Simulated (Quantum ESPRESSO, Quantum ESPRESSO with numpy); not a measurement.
# KCuBr2 (invented, CuAu-ordered zincblende type): Seebeck coefficient, 300 K against p-type doping, fitted and tested on a withheld row

System: KCuBr2 (invented, CuAu-ordered zincblende type), 1 K, 1 Cu and 2 Br in the cell, space group P-4m2. Cell as run: a = 4.331, b = 4.331, c = 6.758 Å, angles 90.0, 90.0, 90.0°, 4 atoms. From the study “Band extrema and thermoelectric coefficients of KCuBr2 (invented, CuAu-ordered zincblende type)”.

Method: DFT PBEsol, scalar-relativistic, plane waves, GBRV ultrasoft pseudopotentials (Quantum ESPRESSO 7.5). Settings shared by all rows: cutoff 45 Ry. Semilocal functionals usually give gaps that are too small, and light masses that are too light along with them. Spin–orbit coupling is left out, which can shift and split bands of the heavier elements. The structure was built on a prototype and is not known to exist; its stability against other structures was not tested.

Mean of the diagonal.

Computed values, one withheld:

```csv
p-type doping (cm⁻³),"Seebeck coefficient, 300 K (μV/K)"
1.000e17,931.5
1.000e18,?
3.000e18,638.5
1.000e19,534.8
3.000e19,440.6
1.000e20,338.2
3.000e20,247.3
1.000e21,155.6
```

Q: What Seebeck coefficient, 300 K should the row at p-type doping = 1.000e18 cm⁻³ hold? Fit a suitable law to the other rows.

**Law.** For a non-degenerate semiconductor the Seebeck coefficient moves by (k/e) ln 10 = 198 μV/K for each decade of carriers, a straight line in log10 n. Only rows with |S| over 200 μV/K (a picked bound, near the onset of degeneracy) and past any maximum of |S| are used. In symbols, S = c0 + c1 log10 n, with Seebeck coefficient, 300 K in μV/K.

**Fit.** Least squares on 6 rows: the means are 19.0718 for log10 n and 521.817 for the value; the sums about the means are Sxx = 7.65163 and Sxy = -1508.21. So c1 = Sxy/Sxx = -197.11 and c0 = 521.817 − c1 × 19.0718 = 4281.06.

| p-type doping (cm⁻³) | log10 n | computed | fit | computed − fit |
| --- | --- | --- | --- | --- |
| 1.000e17 | 17 | 931.5 | 930.19 | 1.31 |
| 3.000e18 | 18.477 | 638.5 | 639.06 | -0.56 |
| 1.000e19 | 19 | 534.8 | 535.97 | -1.17 |
| 3.000e19 | 19.477 | 440.6 | 441.95 | -1.35 |
| 1.000e20 | 20 | 338.2 | 338.86 | -0.66 |
| 3.000e20 | 20.477 | 247.3 | 244.84 | 2.46 |

The slope is -197 μV/K a decade, 99 % of the non-degenerate 198.

**Prediction.** At p-type doping = 1.000e18 cm⁻³, log10 n = 18, so the law predicts 733.08 μV/K. The computed value is 733.1 μV/K, within one unit of its last digit of the prediction. The row lies between fitted rows, so this is an interpolation. The miss is of the size of the rounding of the printed values.

Measured cost of this study's runs, whether or not they are used above (Quantum ESPRESSO's pw.x, PBEsol, KCuBr2, 4 atoms, cutoff 45 Ry), all on 4 MPI ranks of Arm Neoverse V2, shared host:

| run | k-mesh | dense mesh | runs | wall time |
| --- | --- | --- | --- | --- |
| SCF | 4×4×4 | – | 1 | 25 s |
| cell relaxation | 6×6×4 | – | 1 | 17 min |
| SCF | 6×6×4 | – | 1 | 44 s |
| states at fixed density | 14×14×10 | 14×14×10 | 1 | 3 min |
| bands at fixed density | – | – | 4 | 19 s to 2.5 min each |

Each time is that of one step. Some steps read the files of earlier runs, which need not all be listed here.

[Launcher and loader lines and one remark on files are left out of these logs.]

[Logs are printed without paths, hosts, clocks, repeated set-up lines and the standing remarks that a program may print on its own settings, such as how far it seeks lower states.]

[Hosts, paths, dates, database ids (printed as entryN), source tags and the programs' standing remarks are cut or masked in the printed files.]
